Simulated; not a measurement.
# BiBr3 bilayer (AA) in a perpendicular field

What dipole does a perpendicular field induce in the BiBr3 bilayer (AA), and does the gap follow? A positive field points along +c.

Main program and level: unnamed code; plane-wave DFT, PBE-D3(BJ), built-in PAW.

This is a report of a sequence of runs, with most program output left out.

## (1) The structure

The cell holds 16 atoms: 12 Br and 4 Bi. Its edges and angles: a = 6.641 Å, b = 6.641 Å, c = 49.557 Å, α = 90.0°, β = 90.0°, γ = 120.0°. Regions: layer 1: BiBr3, 8 atoms (6 Br and 2 Bi); layer 2: BiBr3, 8 atoms (6 Br and 2 Bi). Vacuum lies along c.

## (2) Relaxation

The starting cell is a guess, so the in-plane lattice and the atoms are relaxed first, with the slab cut off from its images along the normal.

input.yaml reads:

```yaml
crystal:
  lattice:
    - [6.641, 0.0, 0.0]
    - [-3.3205, 5.7512747065, 0.0]
    - [0.0, 0.0, 49.5565919987]
  atoms:
    - { symbol: Br, position: [0.64, 0.0, 0.4066058457] }
    - { symbol: Br, position: [0.0, 0.64, 0.4066058457] }
    - { symbol: Br, position: [0.36, 0.36, 0.4066058457] }
    - { symbol: Bi, position: [0.3333333333, 0.6666666667, 0.4371597627] }
    - { symbol: Bi, position: [0.6666666667, 0.3333333333, 0.4371597627] }
    - { symbol: Br, position: [0.36, 0.0, 0.4677136797] }
    - { symbol: Br, position: [0.0, 0.36, 0.4677136797] }
    - { symbol: Br, position: [0.64, 0.64, 0.4677136797] }
    - { symbol: Br, position: [0.64, 0.0, 0.5322863203] }
    - { symbol: Br, position: [0.0, 0.64, 0.5322863203] }
    - { symbol: Br, position: [0.36, 0.36, 0.5322863203] }
    - { symbol: Bi, position: [0.3333333333, 0.6666666667, 0.5628402373] }
    - { symbol: Bi, position: [0.6666666667, 0.3333333333, 0.5628402373] }
    - { symbol: Br, position: [0.36, 0.0, 0.5933941543] }
    - { symbol: Br, position: [0.0, 0.36, 0.5933941543] }
    - { symbol: Br, position: [0.64, 0.64, 0.5933941543] }
  periodic: [true, true, false]
kpoints:
  mp_grid: { grid: [6, 6, 1] }
hamiltonian:
  xc: pbe
  dispersion: d3bj
scf:
  occupations: { method: fermi_dirac, width: 0.05 }
  convergence: { dr2_threshold: 1.0e-09 }
relax:
  f_tol: 0.004
  max_steps: 90
  cell: {}
output:
  write_potential: true
  write_density: true
  volumetric_format: npy
```

Command:

```bash
> dft run input.yaml --threads 4 --pin off --max-ram 12288MiB --backend cpu --events-out ev --progress --plain --runs-dir out
```

The job ended after 3.4 min (4 threads of Arm Neoverse V1, shared host; peak memory 4.9 GiB).

Step by step:

| step | energy less that of the first step (eV) | largest force component (eV/Å) | volume (Å³) |
| --- | --- | --- | --- |
| 1 | 0.0000 | 2.9275 | 1892.78 |
| 2 | -6.2378 | 0.6760 | 1969.16 |
| 3 | -7.0981 | 0.2204 | 2076.08 |
| 4 | -7.2083 | 0.0452 | 2151.09 |
| 5 | -7.2335 | 0.0227 | 2188.80 |
| 6 | -7.2362 | 0.0198 | 2192.35 |
| 7 | -7.2366 | 0.0010 | 2195.60 |
| 8* | -7.2446 | 0.0013 | 2195.60 |

Relaxation steps marked * repeat the geometry before them on a plane-wave basis chosen anew for their cell, so energy and pressure can jump there.

The run keeps the 12 symmetry operations that it works with, so distortions that break them were not tested.

| cell as run | before | after | change |
| --- | --- | --- | --- |
| a (Å) | 6.641 | 7.153 | +7.7 % |
| b (Å) | 6.641 | 7.153 | +7.7 % |

The atoms that moved most (Å, along periodic axes as changes of fractional coordinates times the final cell, across vacuum about the mean position):

```csv
atom,dx,dy,dz,length
Br16,0.050,0.086,0.260,0.278
Br15,0.050,-0.086,0.260,0.278
Br14,-0.099,0.000,0.260,0.278
Br1,0.099,0.000,-0.260,0.278
Br3,-0.050,-0.086,-0.260,0.278
Br2,-0.050,0.086,-0.260,0.278
Br9,0.182,0.000,-0.043,0.187
Br10,-0.091,0.157,-0.043,0.187
```

Final coordinates:

```cif
data_structure
_symmetry_space_group_name_H-M 'P 1'
_symmetry_Int_Tables_number 1
_cell_length_a 7.1525
_cell_length_b 7.1525
_cell_length_c 49.5566
_cell_angle_alpha 90.000
_cell_angle_beta 90.000
_cell_angle_gamma 120.000
_cell_volume 2195.60
loop_
_atom_site_label
_atom_site_type_symbol
_atom_site_fract_x
_atom_site_fract_y
_atom_site_fract_z
_atom_site_occupancy
Br1 Br 0.65391 0.00000 0.40136 1
Br2 Br 0.00000 0.65391 0.40136 1
Br3 Br 0.34609 0.34609 0.40136 1
Bi4 Bi 0.33333 0.66667 0.43548 1
Bi5 Bi 0.66667 0.33333 0.43548 1
Br6 Br 0.33458 0.00000 0.46859 1
Br7 Br 0.00000 0.33458 0.46859 1
Br8 Br 0.66542 0.66542 0.46859 1
Br9 Br 0.66542 0.00000 0.53141 1
Br10 Br 0.00000 0.66542 0.53141 1
Br11 Br 0.33458 0.33458 0.53141 1
Bi12 Bi 0.33333 0.66667 0.56452 1
Bi13 Bi 0.66667 0.33333 0.56452 1
Br14 Br 0.34609 0.00000 0.59864 1
Br15 Br 0.00000 0.34609 0.59864 1
Br16 Br 0.65391 0.65391 0.59864 1
```

This step gave:

* gap on the k-mesh: 2.822 eV

The lattice constant a goes from 6.641 to 7.153 Å.

## (3) Atoms held, field 0, start network

A sawtooth potential applies the field, turning back in the middle of the vacuum. With the dipole correction the typed value is the field outside the slab. The induced dipole is small, so the SCF threshold is tight.

The cell differs from the one that the last finished run ended in (c 49.557 → 27.777 Å).

input.yaml reads:

```yaml
crystal:
  lattice:
    - [7.1525477457, 0.0, 0.0]
    - [-3.5762738729, 6.1942880496, 0.0]
    - [0.0, 0.0, 27.7768021504]
  atoms:
    - { symbol: Br, position: [0.6539081727, 0.0, 0.3240113801] }
    - { symbol: Br, position: [0.0, 0.6539081727, 0.3240113801] }
    - { symbol: Br, position: [0.3460918273, 0.3460918273, 0.3240113801] }
    - { symbol: Bi, position: [0.3333333333, 0.6666666667, 0.3848840513] }
    - { symbol: Bi, position: [0.6666666667, 0.3333333333, 0.3848840513] }
    - { symbol: Br, position: [0.3345756993, 0.0, 0.4439557916] }
    - { symbol: Br, position: [0.0, 0.3345756993, 0.4439557916] }
    - { symbol: Br, position: [0.6654243007, 0.6654243007, 0.4439557916] }
    - { symbol: Br, position: [0.6654243007, 0.0, 0.5560442084] }
    - { symbol: Br, position: [0.0, 0.6654243007, 0.5560442084] }
    - { symbol: Br, position: [0.3345756993, 0.3345756993, 0.5560442084] }
    - { symbol: Bi, position: [0.3333333333, 0.6666666667, 0.6151159487] }
    - { symbol: Bi, position: [0.6666666667, 0.3333333333, 0.6151159487] }
    - { symbol: Br, position: [0.3460918273, 0.0, 0.6759886199] }
    - { symbol: Br, position: [0.0, 0.3460918273, 0.6759886199] }
    - { symbol: Br, position: [0.6539081727, 0.6539081727, 0.6759886199] }
kpoints:
  mp_grid: { grid: [12, 12, 1] }
  band_path:
    path: [[0, 0, 0], [0.5, 0, 0], [0.33333333, 0.33333333, 0], [0, 0, 0]]
    npoints: 16
hamiltonian:
  xc: pbe
  dispersion: d3bj
scf:
  occupations: { method: fermi_dirac, width: 0.02585 }
  convergence: { dr2_threshold: 1.0e-10 }
efield:
  axis: 3
  dipole_correction: true
  ramp_position: 0.97
  ramp_width: 0.06
  amplitude: 0
output:
  dos: { projected: true, e_range: [-6, 5] }
  bader: true
  write_potential: true
  write_density: true
  volumetric_format: npy
  elf: true
```

Wall time 3.7 min (4 threads); peak memory 4.9 GiB.

This step gave:

* gap on the k-mesh: 2.819 eV
* dipole along the normal: 5.57e-6 e·Å
* gap along the path: 2.818 eV
* smallest direct gap along the path: 2.823 eV
* ionisation energy, upper face: 7.093 eV
* electron affinity, upper face: 4.274 eV
* gap, the smaller of path and mesh: 2.818 eV

Running mean over a fixed 2.7 Å (it still follows the layers) of the planar mean; the ramp of the sawtooth is left out. Table of electron's electrostatic potential energy less the Fermi level by z:

```
z (Å)  electron's electrostatic potential energy less the Fermi level (eV)
  3.5                                                                 5.64
  4.0                                                                 5.64
  4.5                                                                 5.64
  5.0                                                                 5.64
  5.5                                                                 5.64
  6.0                                                                 5.62
  6.5                                                                 5.52
  7.0                                                                 5.03
  7.5                                                                 3.36
  8.0                                                                 1.19
  8.5                                                               -0.298
  9.0                                                                -1.82
  9.5                                                                -3.82
 10.0                                                                -4.60
 10.5                                                                -3.97
 11.0                                                                -4.20
 11.5                                                                -4.74
 12.0                                                                -3.43
 12.5                                                                -1.45
 13.0                                                               -0.130
 13.5                                                                 1.09
 14.0                                                                 1.46
 14.5                                                                0.559
 15.0                                                               -0.640
 15.5                                                                -2.29
 16.0                                                                -4.23
 16.5                                                                -4.66
 17.0                                                                -3.95
 17.5                                                                -4.23
 18.0                                                                -4.52
 18.5                                                                -2.95
 19.0                                                                -1.05
 19.5                                                                0.265
 20.0                                                                 2.13
 20.5                                                                 4.25
 21.0                                                                 5.35
 21.5                                                                 5.58
 22.0                                                                 5.63
 22.5                                                                 5.64
 23.0                                                                 5.64
 23.5                                                                 5.64
 24.0                                                                 5.64
 24.5                                                                 5.64
```

The density of states has structure finer than the step of the table below, so its rows give means over 0.25 eV, whole bins alone (the curve runs from -6 to 3.35 eV). Peaks (eV: height): -2.440: 59.4, -2.360: 76.7, -2.200: 47.7, -2.110: 63.3, -1.780: 46.3, -1.590: 46.9, 2.110: 54.1.

Table of density of states by energy, zero at the Fermi level of the run, which the smearing sets inside the gap; means over each step:

```
energy (eV)  density of states (states/eV a cell)
      -5.25                                     0
      -5.00                                  3.35
      -4.75                                  18.8
      -4.50                                  16.5
      -4.25                                  12.7
      -4.00                                  17.4
      -3.75                                  14.2
      -3.50                                  13.4
      -3.25                                  2.62
      -3.00                                  14.7
      -2.75                                  24.4
      -2.50                                  37.0
      -2.25                                  33.0
      -2.00                                  29.4
      -1.75                                  27.5
      -1.50                                  22.6
      -1.25                                     0
      -1.00                                     0
      -0.75                                     0
      -0.50                                     0
      -0.25                                     0
       0.00                                     0
       0.25                                     0
       0.50                                     0
       0.75                                     0
       1.00                                     0
       1.25                                0.0174
       1.50                                  1.92
       1.75                                  9.68
       2.00                                  17.1
       2.25                                  19.6
       2.50                                  17.1
       2.75                                  19.0
       3.00                                  9.96
```

Projected DOS per atom over height of the atomic layer and energy from the Fermi level. Layers: Br3 Bi2 Br3 Br3 Bi2 Br3 from below.

Ten even steps from '_' (0.00 states/eV) to '@' (3.12 states/eV), each cell a mean:
```
__--____--__
..##....##..
..@@....@@..
..**____**..
____________
____________
____________
____________
____________
____________
____________
==..====..==
@@__####__@@
@@__@@@@__@@
**__****__**
..__....__..
::::::::::::
::::::::::::
--==----==--
............
____________
____________
```
Columns: height of the atomic layer (Å) from 9 to 18.8 (not evenly spaced); rows upwards: energy from the Fermi level (eV) from -5.96 to 3.31.

Electronic bands along the path, in eV, zero at the Fermi level of the run, which the smearing sets inside the gap:

```
  point  band 69  band 70  band 71  band 72  band 73  band 74  band 75  band 76
      Γ    -1.76    -1.76    -1.54    -1.45     1.37     1.51     2.09     2.09
halfway    -1.65    -1.56    -1.55    -1.48     1.69     1.79     2.10     2.20
      M    -1.71    -1.63    -1.53    -1.53     1.83     1.97     1.98     2.08
halfway    -1.76    -1.69    -1.60    -1.52     1.77     1.89     1.95     2.06
      K    -1.75    -1.75    -1.59    -1.59     1.77     1.77     1.99     1.99
halfway    -1.65    -1.58    -1.55    -1.48     1.68     1.84     2.12     2.17
      Γ    -1.76    -1.76    -1.54    -1.45     1.37     1.51     2.09     2.09
```

Electrostatic potential energy in the ca plane at fractional y = 0.333, with atoms of Br and Bi within 0.2 Å of it. With pseudopotentials it is smooth inside the atoms' cores, unlike the true potential.

Ten even steps from '0' (-75 eV) to '9' (4 eV), each cell a mean:
```
99999999999999999999999999840016999999999999
99999999999999999999999999974358999999999999
99999999999999999999999988998899999999999888
99999999999999999999998766889999999999998767
99999999999999999999987312589999999999985213
99999999999999999999985000278999999999972000
99999999999999999999984000278999999999972000
99999999999999999999986201479999999999985102
99999999999999999999998766789999999999987666
99999999999999999998889888999999999998899888
99999999999999999974368999999999999864479999
99999999999999999830027999999999999720048999
99999999999999999720017999999999999610028999
99999999999999999841138999999999999730148999
99999999999999999986689999999999999975689999
99999999999999999999999999999999999999999999
99999999999999999999999999987679999999999999
99999999999999999999999999951137999999999999
99999999999999999999999999830016999999999999
```
Columns run along c (16.0 Å, from fractional 0.07 to 0.64 of the cell; values clipped at the 3rd and 97th percentile), rows up along a (7.2 Å). Atoms in or near the plane, at fractional coordinates: Br at (0.32, 0.35), Bi at (0.38, 0.67), Br at (0.44, 0.00), Br at (0.56, 0.33), Bi at (0.62, 0.67).

ELF in the ca plane at fractional y = 0.333, with atoms of Br and Bi within 0.2 Å of it. It is the smooth field of the valence electrons, not physical close to the nuclei.

Ten even steps from '0' (0.00) to '9' (0.88), each cell a mean:
```
00000014894039971000000015882049974200000000
00000012689899950000000013798799964100000000
00001222358998720000001222478998752100000000
00012444434565300000013444335665420000000000
00023433442111000000124433432111000000000000
00024311253100000000135221442000000000000000
00024312253100000000135221442000000000000000
11123433442100000001134423441000000000000000
55543345431000000245433444421000000000000000
89986323210000002789875332210000000000000000
99899631000000015999898521000000000000000000
94139851000000027993159730000000000000000000
92028951000000028971039841000000000000000000
96479851000000016994379840000000000000000000
99999720013432003899999620023332100000000000
78886300268886300478886200368876421000000000
34442002689999720034542002699999752100000000
00000004897469961000000015897589963100000000
00000015893018972000000026981039974200000000
```
Columns run along c (16.0 Å, from fractional 0.30 to 0.87 of the cell), rows up along a (7.2 Å). Atoms in or near the plane, at fractional coordinates: Br at (0.32, 0.35), Bi at (0.38, 0.67), Br at (0.44, 0.00), Br at (0.56, 0.33), Bi at (0.62, 0.67), Br at (0.68, 0.00).

Valence density in the ca plane at fractional y = 0.333, with atoms of Br and Bi within 0.2 Å of it. It is the smooth field of the valence electrons, not physical close to the nuclei.

Ten steps, logarithmic in the rise over the least value, from '0' (0.0 e/Å³) to '9' (7.2 e/Å³), each cell a mean:
```
00000000000000000000000012455455310000000013
00000000000000000000000112355554210000000112
00000000000000000000111223344442100000111223
00000000000000000000123455433221000000123554
00000000000000000000125788642110000001136887
00000000000000000000136999842100000001247999
00000000000000000000136999842100000001247999
00000000000000000001135788642100000001246888
00000000000000000112233555421100000112234565
00000000000000001234443332211000001234433332
00000000000000001355554321100000012455554211
00000000000000012455455311000000013555554210
00000000000000012554455310000000013553454310
00000000000000002455554310000000013555554210
00000000000000001345543210011110012355543210
00000000000000000123332111123322101233332111
00000000000000000011111011345543200011111011
00000000000000000000000012455555310000000012
00000000000000000000000012464355310000000013
```
Columns run along c (16.0 Å, from fractional 0.07 to 0.64 of the cell), rows up along a (7.2 Å). Atoms in or near the plane, at fractional coordinates: Br at (0.32, 0.35), Bi at (0.38, 0.67), Br at (0.44, 0.00), Br at (0.56, 0.33), Bi at (0.62, 0.67).

The gap is 2.82 eV, with the valence edge 7.09 eV and the conduction edge 4.27 eV under the upper vacuum level. Spin-orbit coupling, left out in this run, matters for the bands of elements this heavy.

## (4) Atoms held, field 0.05 V/Å

Changes to input.yaml since step 3:

```diff
@@ -38,6 +38,4 @@
   ramp_width: 0.06
-  amplitude: 0
+  amplitude: 0.05
 output:
-  dos: { projected: true, e_range: [-6, 5] }
-  bader: true
   write_potential: true
@@ -45,2 +43 @@
   volumetric_format: npy
-  elf: true
```

It took 3.4 min on 4 threads; peak memory 4.3 GiB.

The dipole is 0.119 e·Å, and the gap 2.803 eV.

## (5) Single point, field -0.05 V/Å

Changes to input.yaml since step 4:

```diff
@@ -38,3 +38,3 @@
   ramp_width: 0.06
-  amplitude: 0.05
+  amplitude: -0.05
 output:
```

The job ended after 3.4 min (4 threads; peak memory 4.3 GiB; 14 min of CPU time).

The dipole is -0.119 e·Å, and the gap 2.803 eV.

## (6) Single point, field 0.1 V/Å

Changes to input.yaml since step 5:

```diff
@@ -36,5 +36,5 @@
   dipole_correction: true
-  ramp_position: 0.97
-  ramp_width: 0.06
-  amplitude: -0.05
+  ramp_position: 0.9604
+  ramp_width: 0.0792
+  amplitude: 0.1
 output:
```

Run time: 3.4 min. Hardware: 4 threads; peak memory 4.3 GiB.

The dipole is 0.238 e·Å, and the gap 2.760 eV.

## (7) Atoms held, field 0.2 V/Å

Changes to input.yaml since step 6:

```diff
@@ -38,3 +38,3 @@
   ramp_width: 0.0792
-  amplitude: 0.1
+  amplitude: 0.2
 output:
```

Run time: 3.4 min. Hardware: 4 threads; peak memory 4.3 GiB.

The dipole is 0.476 e·Å, and the gap 2.623 eV.

## (8) Single point, field 0.3 V/Å

Changes to input.yaml since step 7:

```diff
@@ -36,6 +36,8 @@
   dipole_correction: true
-  ramp_position: 0.9604
-  ramp_width: 0.0792
-  amplitude: 0.2
+  ramp_position: 0.9578
+  ramp_width: 0.0844
+  amplitude: 0.3
 output:
+  dos: { projected: true, e_range: [-6, 5] }
+  bader: true
   write_potential: true
@@ -43 +45,2 @@
   volumetric_format: npy
+  elf: true
```

The job ended after 3.9 min (4 threads; peak memory 4.9 GiB).

The dipole is 0.715 e·Å, and the gap 2.471 eV.

(Part 1 of 2 ends here.)

[Logs are printed without paths, hosts, clocks, repeated set-up lines and the standing remarks that a program may print on its own settings, such as how far it seeks lower states.]

[Hosts, paths, dates, database ids (printed as entryN), source tags and the programs' standing remarks are cut or masked in the printed files.]

[Maps of the electrostatic potential energy from the program leave out the sawtooth potential of an applied field or a dipole correction, so their vacuum need not be flat; planar profiles and work functions include it.]

[The density of states shown here was stored with 400 of the rows of the run's finer table, so its peaks can read low, often by over a quarter, or be missed, and its means over a window can be off by a tenth or more.]
